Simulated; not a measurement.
# Supercells of Σ13 (111) twist boundary in Li2S (234 atoms): plane waves and support functions, part 2 of 2

Wanted: cost and convergence against size for Σ13 (111) twist boundary in Li2S (234 atoms).

Kohn-Sham DFT, PBE, PAW (set soft_2), plane waves.

The cell: 78 S and 156 Li. The host structure and its lattice constant were typed by rule, without a check against the phase diagram.

So far. Step 5 (Plane waves, 936 atoms): The energy lies 0.0216 meV/atom above the dense-mesh reference. Step 6 (Support functions, 936 atoms): The energy lies 0.179 meV/atom below the dense-mesh reference, and 0.20 meV/atom below plane waves of the same size, an offset between the two bases that leaves the sampling error alike.

## (7) Support functions, 4212 atoms

Level of this step: Kohn-Sham DFT, PBE, PAW (set soft_2), localised support functions (medium).

The repeated cell is solved at Γ in support functions.

input.yaml

```yaml
crystal:
  lattice:
    - [14.5577, 0.0, 0.0]
    - [-7.27885, 12.60734, 0.0]
    - [0.0, 0.0, 21.36002]
  atoms:
    [... the 234 atom lines of step 2 ...]
  supercell: [3, 3, 2]
kpoints:
  mp_grid: { grid: [1, 1, 1] }
hamiltonian:
  xc: pbe
scf:
  occupations: { method: fermi_dirac, width: 0.025 }
  eigensolver: { kind: { support_functions: { accuracy: medium } } }
  mixing: { beta: 0.2 }
  max_iter: 150
output:
  forces: true
```

The run is started by

```console
$ dft run input.yaml --threads 5 --pin off --max-ram 76800MiB --backend cuda --events-out ev --progress --plain --runs-dir out
```

Numbers of over 12 decimals in the logs are rounded to 6 here.

Output:

```text
Warning: scf.eigensolver.kind.support_functions: disabling space-group detection — the functions' gradient is summed over unrotated k-points, so no spatial operation reduces the k-mesh or symmetrises the density; time reversal is kept, so that k and −k are solved as one point where they differ and the mesh holds both, and exact exchange and, on two spinor components, a DFT+U term hold to it where the run has them: [...]
settings of this run that can trade accuracy for cost: scf.eigensolver.kind.support_functions [...]
[...]
device memory: the entry about to start is reckoned to put 62.6 GiB on a device that reports 69.1 GiB free
GPU FFT provider: cuFFT
GPU libraries: cuBLAS 13.8.2, cuFFT 12.4.0, cuSOLVER 12.3.4
Crystal: 4212 atoms, lattice volume = 70565.170 Å³
Basis set: ecut = 420 eV, 1379249 PW (Γ), exchange–correlation on 600×600×576 points (8 copies of the dense FFT grid, shifted against one another)
Bands: 9548, of which v1, the nominal top of the filled ones, is band 8424 counted from 1 (8423 counted from 0)
Symmetry: 1 space group operations
k-points: 1
[...]
GPU buffer pool allocated for 25920000 grid points (all kernels)
[...]
SCF iter   1: F=—  HF=-1845856.407097 eV  |F-HF|=—  |Δ(HF+E_count)|=         —  Δρ=2.52e-2  dr2=7.06e2  ethr=1.00e-1
[...]
SCF iter  20: F=—  HF=-1846252.597487 eV  |F-HF|=—  |Δ(HF+E_count)|=   5.57e-7  Δρ=4.89e-6  dr2=2.44e-5  ethr=1.36e-10  κ⁻¹=1.0e0(r=1)
SCF iter  21: F=-1846252.597489 eV  HF=-1846252.597489 eV  |F-HF|=6.66e-7  |Δ(HF+E_count)|=   1.92e-6  Δρ=1.02e-6  dr2=2.53e-6  ethr=1.36e-10
SCF 1 converged in 21 iterations: F = -1846252.795840 eV  dr2 = 2.53e-6
[...]
SCF converged after 21 iterations
Stability not checked: this state was not tested for a lower state beside it, because the mixer in use, unlike msr1, does not test its closes by its own steps (another_mixer; see scf.mixing.algorithm and scf.lower_state_search)
Free energy (F): -1846252.795840 eV
[...]
Internal energy: -1846252.795840 eV  (E = F + TS)
E sigma→0 (E₀):  -1846252.795840 eV
Fermi energy:    3.955611 eV
[...]
Σ components = -1846252.795840   (vs F -1846252.795840, Δ=0.00e0)
--- Forces (eV/Å), atoms counted from 1 ---
  atom   1  S      0.13787280    -0.35165290    -0.78935872
  atom   2  Li     0.02804004    -0.07159195    -0.32635036
  atom   3  Li     0.07548053    -0.07656416    -0.20935914
  atom   4  S     -0.12892978     0.91517315     0.02347644
  atom   5  Li     0.07351733     0.11424652    -0.31410498
  atom   6  Li    -0.12379680     0.13517201    -0.05058157
  [... forces on the other 4206 atoms ...]
  max |Σ_I F_I| component: 2.88e0 eV/Å
--- Band table (eV) ---
[... left out ...]
  guard bands above this table: 955 of the run's 9548 bands (output.publish_guard_bands: true publishes all)
```

It took 2.8 min on 1 × NVIDIA H100 80GB HBM3 with 5 threads of AMD EPYC 7R13 (Zen 3), shared host; peak memory 12 GiB; 3.6 min of CPU time.

That memory is the host's; the program planned up to 62.6 GiB on the GPU.

The program repeats the typed cell 3×3×2 times, 4212 atoms in all; totals in the log are those of the whole repeated cell, and force differences are taken after averaging over the copies of each atom.

The energy lies 0.201 meV/atom below the dense-mesh reference.

## (8) Scaling with size

Differences are against the typed cell on a 3×3×2 mesh, which samples like Γ on 4212 atoms (r.m.s. force component 0.939 eV/Å, gap 1.91 eV). Every repeated cell is solved at Γ, and forces are averaged over the copies of each atom. Hardware: 1 × NVIDIA H100 80GB HBM3 with 5 threads of AMD EPYC 7R13 (Zen 3), shared host.

| atoms | repeats | basis | Δ force, r.m.s. (meV/Å) | Δ energy (meV/atom) | less plane waves of the same size (meV/atom) | gap (eV) | spread among copies (meV/Å) | SCF cycles | time | host memory (GiB) | planned on the GPU (GiB) |
| --- | --- | --- | --- | --- | --- | --- | --- | --- | --- | --- | --- |
| 234 | 1×1×1 | plane waves | 0.84 | 0.293 | - | - | - | 8 | 3.2 s | 1.4 | 9.8 |
| 234 | 1×1×1 | support functions | 1.02 | 0.0922 | -0.20 | 1.90 | - | 18 | 5.8 s | 1.4 | 5.6 |
| 936 | 2×2×1 | plane waves | 0.099 | 0.0216 | - | - | 0 | 8 | 27 s | 3.3 | 68 |
| 936 | 2×2×1 | support functions | 0.585 | -0.179 | -0.20 | 1.91 | 0.003 | 18 | 20 s | 3.4 | 17 |
| 4212 | 3×3×2 | support functions | 0.555 | -0.201 | - | 1.91 | 0.003 | 21 | 2.8 min | 12 | 63 |

## (9) The reference in detail

With the settings judged, the reference run is read for its physics.

Neighbours are counted within 2.73 Å (Li-S).

Length of the force by element and coordination:

| element | coordination | atoms | mean length of the force (eV/Å) | spread | least | most |
| --- | --- | --- | --- | --- | --- | --- |
| Li | all | 156 | 0.629 | 1.21 | 0.0454 | 7.01 |
| Li | 1 | 2 | 1.44 | 0.0627 | 1.38 | 1.50 |
| Li | 2 | 24 | 2.32 | 2.43 | 0.695 | 7.01 |
| Li | 3 | 26 | 0.186 | 0.0537 | 0.0454 | 0.279 |
| Li | 4 | 104 | 0.334 | 0.112 | 0.117 | 0.651 |
| S | all | 78 | 1.20 | 1.67 | 0.332 | 7.49 |
| S | 4 | 2 | 1.24 | 0.0552 | 1.19 | 1.30 |
| S | 5 | 24 | 2.46 | 2.59 | 0.692 | 7.49 |
| S | 8 | 52 | 0.616 | 0.118 | 0.332 | 0.853 |

Löwdin charges by element and coordination (they lack the spilled electrons, 0.050 e an atom on average):

| element | coordination | atoms | mean charge (e) | spread | least | most |
| --- | --- | --- | --- | --- | --- | --- |
| Li | all | 156 | 0.642 | 0.0104 | 0.624 | 0.679 |
| Li | 1 | 2 | 0.627 | 3.0e-4 | 0.626 | 0.627 |
| Li | 2 | 24 | 0.647 | 0.0174 | 0.631 | 0.679 |
| Li | 3 | 26 | 0.651 | 0.0058 | 0.638 | 0.659 |
| Li | 4 | 104 | 0.640 | 0.0069 | 0.624 | 0.648 |
| S | all | 78 | -1.14 | 0.0197 | -1.18 | -1.08 |
| S | 4 | 2 | -1.08 | 0.0011 | -1.08 | -1.08 |
| S | 5 | 24 | -1.13 | 0.0288 | -1.18 | -1.10 |
| S | 8 | 52 | -1.14 | 0.0044 | -1.15 | -1.13 |

By region:

| region | atoms | mean length of the force (eV/Å) |
| --- | --- | --- |
| lower grain | 117 | 0.817 |
| upper grain | 117 | 0.82 |

States in the cell by windows of 1 eV, zero at the Fermi level; the larger projections on atomic orbitals stand beside the total:

| from (eV) | to (eV) | total | S p | Li s |
| --- | --- | --- | --- | --- |
| -10 | -6 | 0.0 | 0.0 | 0.0 |
| -6 | -5 | 36.7 | 29.1 | 6.8 |
| -5 | -4 | 119.5 | 102.8 | 13.3 |
| -4 | -3 | 131.6 | 119.0 | 8.4 |
| -3 | -2 | 122.8 | 111.4 | 7.1 |
| -2 | -1 | 55.6 | 52.6 | 1.2 |
| -1 | 0 | 1.8 | 1.8 | 0.0 |
| 0 | 1 | 0.9 | 0.1 | 0.2 |
| 1 | 2 | 50.8 | 6.2 | 18.4 |
| 2 | 3 | 57.1 | 4.1 | 21.5 |
| 3 | 4 | 84.9 | 3.6 | 23.5 |

Between -26 and -10 eV lie 156 more states.

The stored curve holds about 624 of the 936 electrons; the rest, give or take the few that broadening carries across the Fermi level, lie in deeper levels below its range.

The levels nearest the highest filled one (over half full), pooled over k-points and spins:

| level less the highest filled one (eV) | occupation |
| --- | --- |
| -0.0484 | 2 |
| -0.0484 | 2 |
| -0.0155 | 2 |
| -0.0155 | 2 |
| 0 | 2 |
| 0 | 2 |
| 1.91 | 0 |
| 1.96 | 0 |
| 1.97 | 0 |
| 1.97 | 0 |
| 1.98 | 0 |
| 1.99 | 0 |

Forces differ by site in this geometry: Li atoms with 2 neighbours bear 2.3 eV/Å on average, against 0.33 eV/Å for those with 4. Mean Löwdin charges: Li +0.64, S -1.14 e (they miss 1.3 % of the electrons, so they add up to more than the cell's charge). The largest share in the top eV of filled states is S p (98 % of the projected weight), and in the lowest eV of empty states Li s (66 % of the projected weight).

## (10) Summary of results

- free energy per atom: -438.3314 eV/atom
- density: 1.518 g/cm³
- pressure: 0.2275 GPa
- r.m.s. force component: 0.9387 eV/Å
- gap (highest filled to lowest empty level): 1.905 eV
- wall time of the 6 DFT runs: 4.3 min

Repeating the cell at Γ samples more k-points: in plane waves the energy difference from the dense mesh goes from 0.293 meV/atom at 234 atoms to 0.0216 at 936, and the force difference from 0.84 to 0.099 meV/Å. With plane waves, the time grows as the 1.5 power of the atom count between the two largest sizes, 234 and 936 atoms. The smaller run is short enough for fixed overheads to flatten this slope. With support functions, the time grows as the 1.4 power of the atom count between the two largest sizes, 936 and 4212 atoms. At equal size the support functions lie 0.20 meV/atom below plane waves, likely because their grid holds more waves than 420 eV; no run tests this. Support functions take 1.8 times the time of plane waves at 234 atoms and 0.74 times at 936, so the crossover lies within the series. Each time is a single run, so ratios and crossover are rough. The bases also began from different starting densities. At the largest size the support functions' forces differ from the reference by 0.059 % of the r.m.s. force, where they sample the same k-points.

Between filled and empty levels lie 1.91 eV (on the run's k-points); a semilocal functional tends to put such gaps too low. Forces differ by site in this geometry: Li atoms with 2 neighbours bear 2.3 eV/Å on average, against 0.33 eV/Å for those with 4.

**Limits.** The geometry was built by rule, was displaced at random and isn't relaxed at this level: its force components are 0.94 eV/Å r.m.s.

[Logs are printed without paths, hosts, clocks, repeated set-up lines and the standing remarks that a program may print on its own settings, such as how far it seeks lower states.]

[Hosts, paths, dates, database ids (printed as entryN), source tags and the programs' standing remarks are cut or masked in the printed files.]
